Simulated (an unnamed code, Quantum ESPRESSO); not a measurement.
# 1T-SnS2 on 1T-HfS2, AA stacking: the dipole at a withheld member of a series

Method. Quantum ESPRESSO 7.5, PBE, GBRV ultrasoft. Cell and atoms are relaxed without a field with a D3(BJ) correction and then held. Sawtooth field with dipole correction, 17 Å of vacuum in the starting cell, Fermi-Dirac smearing of 0.002 Ry; bands along a path at each field. The series steps the field along the normal.

| field along the normal | dipole (e Å) |
| --- | --- |
| 0 V/Å | −0.002 |
| 0.05 V/Å | 0.028 |
| 0.1 V/Å | 0.058 |
| 0.2 V/Å | 0.119 |
| 0.3 V/Å | 0.179 |

One more run was made and is withheld. What is the dipole at 0.4 V/Å?

**Worked estimate.** The rows at 0.2 V/Å and 0.3 V/Å give a slope of (0.179 − (0.119))/(0.3 − (0.2)) = 0.6, so a straight line gives 0.239 e Å. A parabola through these and the row at 0.1 V/Å gives 0.238 e Å.

**Check.** 0.240 e Å. The line misses by −0.001 and the parabola by −0.002 e Å. Both misses are under 5 % of the step from the nearer row.

**Limits.** Ions are held; semilocal gaps are too small; in strong fields empty levels can belong to the vacuum; one stacking. The layers share one strained lattice. Members without a usable value, or on the other side of zero field or charge, are not listed.

Wall times in the study that this comes from, which may hold more runs than are used here (PBE, HfSnS4, 6 atoms), all on 4 MPI ranks of Arm Neoverse V2, shared host:

| program | run | k-mesh | cutoff | runs | wall time |
| --- | --- | --- | --- | --- | --- |
| Quantum ESPRESSO's pw.x | SCF | 12×12×1 | 40 Ry | 11 | 1.8 to 12 min each |
| Quantum ESPRESSO's pp.x | post-processing | – | – | 11 | 1.2 s each |
| Quantum ESPRESSO's pw.x | bands at fixed density | – | 40 Ry | 11 | 41 to 44 s each |

Each time is that of one step. Some steps read the files of earlier runs, which need not all be listed here.
